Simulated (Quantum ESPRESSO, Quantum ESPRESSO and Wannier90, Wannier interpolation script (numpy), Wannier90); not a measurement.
**2H SnSSe monolayer: intrinsic spin Hall effect**

Aim: the intrinsic spin Hall conductivity of 2H SnSSe monolayer and its change with filling.

Program: Quantum ESPRESSO and Wannier90. Level of theory: PBE, plane waves, spinors with spin–orbit coupling; Wannier interpolation. Results are calculated unless marked as measured.

### 1. The starting structure

The cell holds 3 atoms: 1 Sn, 1 S and 1 Se. Its edges and angles: a = 3.204 Å, b = 3.204 Å, c = 16.250 Å, α = 90.0°, β = 90.0°, γ = 120.0°. own sheet built from covalent radii, 13 A of vacuum; start for a relaxation. Vacuum lies along c.

 

### 2. Coarse relaxation

The built sheet is only a guess, so atoms and in-plane cell are relaxed first, cheaply: no spin–orbit coupling and a coarse mesh. The height of the cell is held.

Input file relax.in:

```
&control
  calculation = 'vc-relax', prefix = 'w', outdir = './tmp', pseudo_dir = './pseudo', forc_conv_thr = 2e-03, etot_conv_thr = 1e-5, nstep = 45
/
&system
  ibrav = 0, nat = 3, ntyp = 3
  ecutwfc = 77
  occupations = 'smearing', smearing = 'fd', degauss = 0.003675
/
&electrons
  conv_thr = 1e-09, mixing_beta = 0.4, electron_maxstep = 100
/
&ions
/
&cell
  cell_dofree = '2Dxy', press_conv_thr = 2.0
/
CELL_PARAMETERS angstrom
 3.2041100000 0.0000000000 0.0000000000
 -1.6020550000 2.7748410000 0.0000000000
 0.0000000000 0.0000000000 16.2500000000
ATOMIC_SPECIES
 Sn 1.0 Sn.upf
 S 1.0 S.upf
 Se 1.0 Se.upf
ATOMIC_POSITIONS crystal
 Sn 0.0000000000 0.0000000000 0.5045692200
 S 0.3333333300 0.6666666700 0.5978102500
 Se 0.3333333300 0.6666666700 0.3976205300
K_POINTS automatic
 6 6 1 0 0 0
```

Launch:

```bash
$ OMP_NUM_THREADS=1 mpirun -n 4 pw.x -nk 4 -in relax.in > relax.out
```

The log of the run:

```text
[excerpt: banner, timings and solver notes left out]
Program PWSCF v.7.5 starts
     bravais-lattice index     =            0
     lattice parameter (alat)  =       6.0549  a.u.
     unit-cell volume          =     974.9795 (a.u.)^3
     number of atoms/cell      =            3
     number of atomic types    =            3
     number of electrons       =        36.00
     number of Kohn-Sham states=           22
[...]
Called by electrons:
     Called by c_bands:
     Called by *egterg:
     Called by h_psi:
                                        0.00s GPU  (     890 calls)
     General routines
     Parallel routines
=------------------------------------------------------------------------------=
   JOB DONE.
=------------------------------------------------------------------------------=
=------------------------------------------------------------------------------=
   JOB DONE.
=------------------------------------------------------------------------------=
[key lines of the parts left out:]
!    total energy              =    -422.15819163 Ry
the Fermi energy is     0.3900 ev
convergence has been achieved in  13 iterations
```

Wall time 1.8 min (4 MPI ranks of Arm Neoverse V1, shared host).

Over 9 geometries the lattice constant goes from 3.204 to 3.509 Å and the thickness between the outer atoms from 3.25 to 3.45 Å; the total force ends at 0.012 eV/Å.

### 3. Relaxation

A finer mesh and a tighter force limit carry the relaxation on; a new start also renews the basis for the changed cell.

Input file relax.in:

```
&control
  calculation = 'vc-relax', prefix = 'w', outdir = './tmp', pseudo_dir = './pseudo', forc_conv_thr = 4e-04, etot_conv_thr = 1e-5, nstep = 45
/
&system
  ibrav = 0, nat = 3, ntyp = 3
  ecutwfc = 77
  occupations = 'smearing', smearing = 'fd', degauss = 0.003675
/
&electrons
  conv_thr = 1e-09, mixing_beta = 0.4, electron_maxstep = 100
/
&ions
/
&cell
  cell_dofree = '2Dxy', press_conv_thr = 0.5
/
CELL_PARAMETERS angstrom
 3.5089640818 0.0000000000 0.0000000000
 -1.7544820409 3.0388520358 0.0000000000
 0.0000000000 0.0000000000 16.2500000000
ATOMIC_SPECIES
 Sn 1.0 Sn.upf
 S 1.0 S.upf
 Se 1.0 Se.upf
ATOMIC_POSITIONS crystal
 Sn 0.0000000000 0.0000000000 0.5045933625
 S 0.3333333333 0.6666666667 0.6038910420
 Se 0.3333333333 0.6666666667 0.3915155955
K_POINTS automatic
 7 7 1 0 0 0
```

The log of the run:

```text
[excerpt: banner, timings and solver notes left out]
[banner, memory and clock lines left out]
     bravais-lattice index     =            0
     lattice parameter (alat)  =       6.6310  a.u.
     unit-cell volume          =    1169.3336 (a.u.)^3
     number of atoms/cell      =            3
     number of atomic types    =            3
     number of electrons       =        36.00
     number of Kohn-Sham states=           22
[...]
total   stress  (Ry/bohr**3)                   (kbar)     P=        3.70
   0.00004159  -0.00000000  -0.00000000            6.12       -0.00       -0.00
  -0.00000000   0.00004159  -0.00000000           -0.00        6.12       -0.00
   0.00000000   0.00000000  -0.00000769            0.00        0.00       -1.13
     XML data file, charge density, pseudopotentials, collected wavefunctions
                                        0.00s GPU  (     821 calls)
                                        0.00s GPU  (     821 calls)
[key lines of the parts left out:]
!    total energy              =    -422.17415328 Ry
the Fermi energy is    -0.2366 ev
convergence has been achieved in  13 iterations
```

It took 2 min on 4 MPI ranks; 8.2 min of CPU time.

Over 10 geometries the lattice constant goes from 3.509 to 3.669 Å and the thickness between the outer atoms from 3.45 to 3.35 Å; the total force ends at 0.0021 eV/Å.

### 4. The state with spin–orbit coupling

A spin Hall current needs spin–orbit coupling here, so the states are spinors from the start. The run fixes the density and the energy scale for the windows of the Wannier step.

Input file scf.in:

```
&control
  calculation = 'scf', prefix = 'w', outdir = './tmp', pseudo_dir = './pseudo'
/
&system
  ibrav = 0, nat = 3, ntyp = 3
  ecutwfc = 73
  occupations = 'smearing', smearing = 'fd', degauss = 0.003675
  nbnd = 47
  noncolin = .true., lspinorb = .true.
/
&electrons
  conv_thr = 1e-09, mixing_beta = 0.4, mixing_mode = 'plain', electron_maxstep = 100
/
CELL_PARAMETERS angstrom
 3.66921285 0.00000000 0.00000000
 -1.83460642 3.17763154 0.00000000
 0.00000000 0.00000000 16.25000000
ATOMIC_SPECIES
 Sn 1.0 Sn.upf
 S 1.0 S.upf
 Se 1.0 Se.upf
ATOMIC_POSITIONS crystal
 Sn 0.00000000 0.00000000 0.50335726
 S 0.33333333 0.66666667 0.60146815
 Se 0.33333333 0.66666667 0.39517459
K_POINTS automatic
 7 7 1 0 0 0
```

Launch:

```bash
$ OMP_NUM_THREADS=1 mpirun -n 4 pw.x -nk 4 -in scf.in > scf.out
```

The log of the run:

```text
[excerpt: banner, timings and solver notes left out]
[banner, memory and clock lines left out]
     bravais-lattice index     =            0
     lattice parameter (alat)  =       6.9338  a.u.
     unit-cell volume          =    1278.5756 (a.u.)^3
     number of atoms/cell      =            3
     number of atomic types    =            3
     number of electrons       =        36.00
     number of Kohn-Sham states=           47
     kinetic-energy cutoff     =      73.0000  Ry
     charge density cutoff     =     292.0000  Ry
     scf convergence threshold =      1.0E-09
     mixing beta               =       0.4000
     number of iterations used =            8  plain     mixing
     Exchange-correlation= PBE
                           (   1   4   3   4   0   0   0)
     Non magnetic calculation with spin-orbit
     celldm(1)=   6.933807  celldm(2)=   0.000000  celldm(3)=   0.000000
     celldm(4)=   0.000000  celldm(5)=   0.000000  celldm(6)=   0.000000
     crystal axes: (cart. coord. in units of alat)
               a(1) = (   1.000000   0.000000   0.000000 )
               a(2) = (  -0.500000   0.866025   0.000000 )
               a(3) = (   0.000000   0.000000   4.428743 )
     reciprocal axes: (cart. coord. in units 2 pi/alat)
               b(1) = (  1.000000  0.577350 -0.000000 )
               b(2) = (  0.000000  1.154701  0.000000 )
               b(3) = (  0.000000 -0.000000  0.225798 )
     PseudoPot. # 1 for Sn read from file:
     ./pseudo/Sn.upf
     Pseudo is Norm-conserving + core correction, Zval = 14.0
     Generated using ONCVPSP code by D. R. Hamann
     PseudoPot. # 2 for S  read from file:
     ./pseudo/S.upf
     Pseudo is Norm-conserving + core correction, Zval =  6.0
     Generated using ONCVPSP code by D. R. Hamann
     PseudoPot. # 3 for Se read from file:
     ./pseudo/Se.upf
     Pseudo is Norm-conserving + core correction, Zval = 16.0
     Generated using ONCVPSP code by D. R. Hamann
     atomic species   valence    mass     pseudopotential
     Sn               14.00     1.00000     Sn( 1.00)
     S                 6.00     1.00000     S ( 1.00)
     Se               16.00     1.00000     Se( 1.00)
      6 Sym. Ops. (no inversion) found
   Cartesian axes
     site n.     atom                  positions (alat units)
         1        Sn     tau(   1) = (   0.0000000   0.0000000   2.2292398  )
[... cut ...]
   -48.0479 -48.0479 -48.0169 -48.0169 -47.1605 -47.1605 -47.1331 -47.1331
   -47.1211 -47.1211 -22.7737 -22.7737 -22.7253 -22.7247 -21.7539 -21.7537
   -21.7112 -21.7110 -21.6704 -21.6702 -13.0292 -13.0287 -12.0608 -12.0596
    -7.8621  -7.8577  -4.5326  -4.5292  -4.4201  -4.4041  -2.8323  -2.8318
    -1.2139  -1.1942  -1.0630  -1.0626  -0.0920  -0.0680   2.0053   2.0196
     3.8956   3.9022   4.7510   4.7516   6.5793   6.5881   6.7651
          k = 0.1429 0.2474 0.0000 ( 13503 PWs)   bands (ev):
   -48.0482 -48.0482 -48.0170 -48.0169 -47.1610 -47.1610 -47.1332 -47.1331
   -47.1213 -47.1213 -22.7803 -22.7766 -22.7236 -22.7204 -21.7609 -21.7533
   -21.7059 -21.7016 -21.6826 -21.6790 -13.8188 -13.8173 -12.5700 -12.5676
    -6.9616  -6.9456  -3.7880  -3.7021  -2.9889  -2.9158  -2.6924  -2.6539
    -1.6622  -1.5697  -1.0562  -1.0217   1.2003   1.3077   3.1364   3.1766
     3.9235   4.0412   5.0976   5.1471   5.6398   5.6560   5.9983
          k = 0.1429 0.4124 0.0000 ( 13451 PWs)   bands (ev):
   -48.0479 -48.0479 -48.0169 -48.0169 -47.1606 -47.1606 -47.1331 -47.1331
   -47.1212 -47.1211 -22.7777 -22.7699 -22.7278 -22.7209 -21.7588 -21.7439
   -21.7154 -21.7065 -21.6778 -21.6724 -13.1986 -13.1939 -12.1587 -12.1548
    -7.4963  -7.4820  -4.3448  -4.2897  -4.0626  -4.0260  -3.5181  -3.4929
    -1.7470  -1.6726  -1.2004  -1.1615   0.6331   0.7307   2.6087   2.6615
     4.2715   4.4767   4.9555   4.9787   6.4594   6.4847   6.8052
          k = 0.1429 0.5774 0.0000 ( 13418 PWs)   bands (ev):
   -48.0477 -48.0477 -48.0168 -48.0168 -47.1604 -47.1603 -47.1330 -47.1330
   -47.1210 -47.1210 -22.7766 -22.7672 -22.7298 -22.7212 -21.7582 -21.7409
   -21.7193 -21.7084 -21.6745 -21.6692 -12.8418 -12.8340 -11.9506 -11.9459
    -7.9379  -7.9223  -4.5819  -4.5422  -4.4829  -4.4725  -3.6554  -3.5861
    -1.9574  -1.8912  -0.9979  -0.9616   0.1905   0.2844   2.3233   2.3777
     4.3630   4.5592   4.7055   4.8078   7.0104   7.0161   7.2109
          k = 0.2857 0.4949 0.0000 ( 13458 PWs)   bands (ev):
   -48.0479 -48.0478 -48.0169 -48.0169 -47.1605 -47.1605 -47.1331 -47.1331
   -47.1211 -47.1211 -22.7772 -22.7637 -22.7319 -22.7193 -21.7559 -21.7300
   -21.7264 -21.7098 -21.6800 -21.6702 -12.7695 -12.7575 -11.9056 -11.8987
    -7.7866  -7.7625  -4.9480  -4.8657  -4.3118  -4.2278  -3.9718  -3.8855
    -2.7056  -2.6035  -0.9451  -0.9231   0.5446   0.6526   2.1424   2.2384
     5.1161   5.4371   5.5327   5.6179   7.4166   7.4282   7.7520
     the Fermi energy is    -0.1977 ev
!    total energy              =    -422.05144071 Ry
     estimated scf accuracy    <          8.2E-11 Ry
     smearing contrib. (-TS)   =      -0.00038551 Ry
     internal energy E=F+TS    =    -422.05105521 Ry
     The total energy is F=E-TS. E is the sum of the following terms:
     one-electron contribution =   -1216.45145856 Ry
     hartree contribution      =     611.81844392 Ry
     xc contribution           =     -98.80301953 Ry
     ewald contribution        =     281.38497897 Ry
     convergence has been achieved in  11 iterations
     XML data file, charge density, pseudopotentials, collected wavefunctions
                                        0.00s GPU  (     141 calls)
                                        0.00s GPU  (     141 calls)
```

Run time: 62 s. Hardware: 4 MPI ranks; 4.1 min of CPU time.

Numbers from this step:

```
Fermi energy : -0.1977 eV
```

The run, held to time reversal, converged; its Fermi energy lies at -0.20 eV on this program's zero.

### 5. States along a path

A path that lies mostly off the mesh serves as the test of the interpolation.

Input file bands.in:

```
&control
  calculation = 'bands', prefix = 'w', outdir = './tmp', pseudo_dir = './pseudo', verbosity = 'low'
/
&system
  ibrav = 0, nat = 3, ntyp = 3
  ecutwfc = 73
  occupations = 'smearing', smearing = 'fd', degauss = 0.003675
  nbnd = 47
  noncolin = .true., lspinorb = .true.
/
&electrons
  conv_thr = 1e-09, mixing_beta = 0.4, mixing_mode = 'plain', electron_maxstep = 100, diago_full_acc = .true.
/
CELL_PARAMETERS angstrom
 3.66921285 0.00000000 0.00000000
 -1.83460642 3.17763154 0.00000000
 0.00000000 0.00000000 16.25000000
ATOMIC_SPECIES
 Sn 1.0 Sn.upf
 S 1.0 S.upf
 Se 1.0 Se.upf
ATOMIC_POSITIONS crystal
 Sn 0.00000000 0.00000000 0.50335726
 S 0.33333333 0.66666667 0.60146815
 Se 0.33333333 0.66666667 0.39517459
K_POINTS crystal_b
4
 0.00000000 0.00000000 0.00000000 10
 0.50000000 -0.00000000 0.00000000 10
 0.33333333 0.33333333 0.00000000 10
 0.00000000 0.00000000 0.00000000 10
```

Launch:

```bash
$ OMP_NUM_THREADS=1 mpirun -n 4 pw.x -nk 4 -in bands.in > bands.out
```

The log of the run:

```text
[excerpt: banner, timings and solver notes left out]
[banner, memory and clock lines left out]
     bravais-lattice index     =            0
     lattice parameter (alat)  =       6.9338  a.u.
     unit-cell volume          =    1278.5756 (a.u.)^3
     number of atoms/cell      =            3
     number of atomic types    =            3
     number of electrons       =        36.00
     number of Kohn-Sham states=           47
     kinetic-energy cutoff     =      73.0000  Ry
     charge density cutoff     =     292.0000  Ry
     Exchange-correlation= PBE
[...]
k = 0.0000 0.0000 0.0000 ( 13451 PWs)   bands (ev):
   -48.0480 -48.0480 -48.0168 -48.0168 -47.1609 -47.1609 -47.1328 -47.1328
   -47.1212 -47.1212 -22.7852 -22.7852 -22.7196 -22.7196 -21.7682 -21.7682
   -21.6913 -21.6913 -21.6866 -21.6866 -14.4241 -14.4241 -13.0225 -13.0225
    -6.8774  -6.8774  -2.3198  -2.3198  -1.5622  -1.5622  -1.4539  -1.4539
    -0.4846  -0.4846  -0.1933  -0.1933   0.2938   0.2938   3.4120   3.4120
     3.9543   3.9543   4.2792   4.2792   4.7960   4.7960   5.4149
     XML data file, pseudopotentials, collected wavefunctions
                                        0.00s GPU  (     856 calls)
                                        0.00s GPU  (     856 calls)
```

Wall time 3.8 min (4 MPI ranks); 15 min of CPU time.

### 6. Non-self-consistent run

This interface needs every point of a uniform mesh, without symmetry, and many empty states for the outer window.

Input file nscf.in:

```
&control
  calculation = 'nscf', prefix = 'w', outdir = './tmp', pseudo_dir = './pseudo', verbosity = 'low'
/
&system
  ibrav = 0, nat = 3, ntyp = 3
  ecutwfc = 73
  occupations = 'smearing', smearing = 'fd', degauss = 0.003675
  nbnd = 101
  noncolin = .true., lspinorb = .true.
  nosym = .true., noinv = .true.
/
&electrons
  conv_thr = 1e-09, mixing_beta = 0.4, mixing_mode = 'plain', electron_maxstep = 100, diago_full_acc = .true.
/
CELL_PARAMETERS angstrom
 3.66921285 0.00000000 0.00000000
 -1.83460642 3.17763154 0.00000000
 0.00000000 0.00000000 16.25000000
ATOMIC_SPECIES
 Sn 1.0 Sn.upf
 S 1.0 S.upf
 Se 1.0 Se.upf
ATOMIC_POSITIONS crystal
 Sn 0.00000000 0.00000000 0.50335726
 S 0.33333333 0.66666667 0.60146815
 Se 0.33333333 0.66666667 0.39517459
K_POINTS crystal
16
 0.0000000000 0.0000000000 0.0000000000 0.06250000
 0.0000000000 0.2500000000 0.0000000000 0.06250000
 0.0000000000 0.5000000000 0.0000000000 0.06250000
 ... (the rest of the uniform mesh)
```

Launch:

```bash
$ OMP_NUM_THREADS=1 mpirun -n 4 pw.x -nk 4 -in nscf.in > nscf.out
```

The log of the run:

```text
[excerpt: banner, timings and solver notes left out]
[banner, memory and clock lines left out]
     bravais-lattice index     =            0
     lattice parameter (alat)  =       6.9338  a.u.
     unit-cell volume          =    1278.5756 (a.u.)^3
     number of atoms/cell      =            3
     number of atomic types    =            3
     number of electrons       =        36.00
     number of Kohn-Sham states=          101
     kinetic-energy cutoff     =      73.0000  Ry
     charge density cutoff     =     292.0000  Ry
[...]
11.3241  11.3256  11.9941  12.0299  12.3193  12.3241  12.5977  12.6045
    12.7175  12.7441  12.8815  12.9045  13.9960  14.0270  14.4313  14.4476
    14.6234  14.6495  15.0073  15.0247  15.3142  15.3316  15.5690  15.6039
    15.8082  15.8332  16.0051  16.0197  16.7532  16.7891  17.0579  17.0648
    17.5723  17.5932  18.0375  18.0610  18.6501
     the Fermi energy is    -0.2557 ev
     (compare with:    -0.1977 eV, computed in scf)
     XML data file, pseudopotentials, collected wavefunctions
                                        0.00s GPU  (     412 calls)
                                        0.00s GPU  (     412 calls)
```

Elapsed: 5.7 min, on 4 MPI ranks; 23 min of CPU time.

### 7. Overlaps, projections and spin matrices

Overlaps between neighbouring points give spreads and the position operator; the spin matrices serve the spin current.

Input file pw2wan.in:

```
&inputpp
  outdir = './tmp', prefix = 'w', seedname = 'w'
  write_mmn = .true., write_amn = .true., write_spn = .true., spn_formatted = .true.
/
```

Launch:

```bash
$ OMP_NUM_THREADS=1 mpirun -n 4 pw2wannier90.x -in pw2wan.in > pw2wannier90.out
```

The log of the run:

```text
[excerpt: banner, timings and solver notes left out]
[banner, memory and clock lines left out]
     Reading nscf_save data
     ./tmp/w.save/
     IMPORTANT: XC functional enforced from input :
     Exchange-correlation= PBE
                           (   1   4   3   4   0   0   0)
     Any further DFT definition will be discarded
     Please, verify this is what you really want
     Reading collected, re-writing distributed wavefunctions
      Spin CASE ( non-collinear )
  Wannier mode is: standalone
  -----------------
  *** Reading nnkp
  -----------------
[...]
0.000000    0.000000    2.229252  1  1  1    1.000000
[... cut ...]
  *** Compute  A projections
  Number of local k points =       16
  AMN calculated
  ---------------
  *** Compute  M
  ---------------
  Number of local k points =       16
  MMN calculated
  ------------------
  *** Compute  Spin
  ------------------
  Number of local k points =       16
  SPIN calculated
  *** Orbital terms are not computed
  *** SHC terms are not computed
  ----------------
  *** Write bands
  ----------------
  *** Plot info is not printed
  *** Parity info is not printed
  ------------
  *** Stop pp
  ------------
     Internal routines:
     Internal routines:
```

Elapsed: 35 s, on 4 MPI ranks.

(Part 1 of 3 ends here.)

[Logs and program files are shortened in this print: banners, set-up blocks, solver, clock and traceback lines can be left out without a mark of their own.]

[Logs are printed without paths, hosts, clocks, repeated set-up lines and the standing remarks that a program may print on its own settings, such as how far it seeks lower states.]

[Hosts, paths, dates, database ids (printed as entryN), source tags and the programs' standing remarks are cut or masked in the printed files.]

[Where a cell is said to come from a database of computed structures, the database is the Materials Project.]

[Lattice constants of own cells that a recipe calls measured were typed without a cited source.]
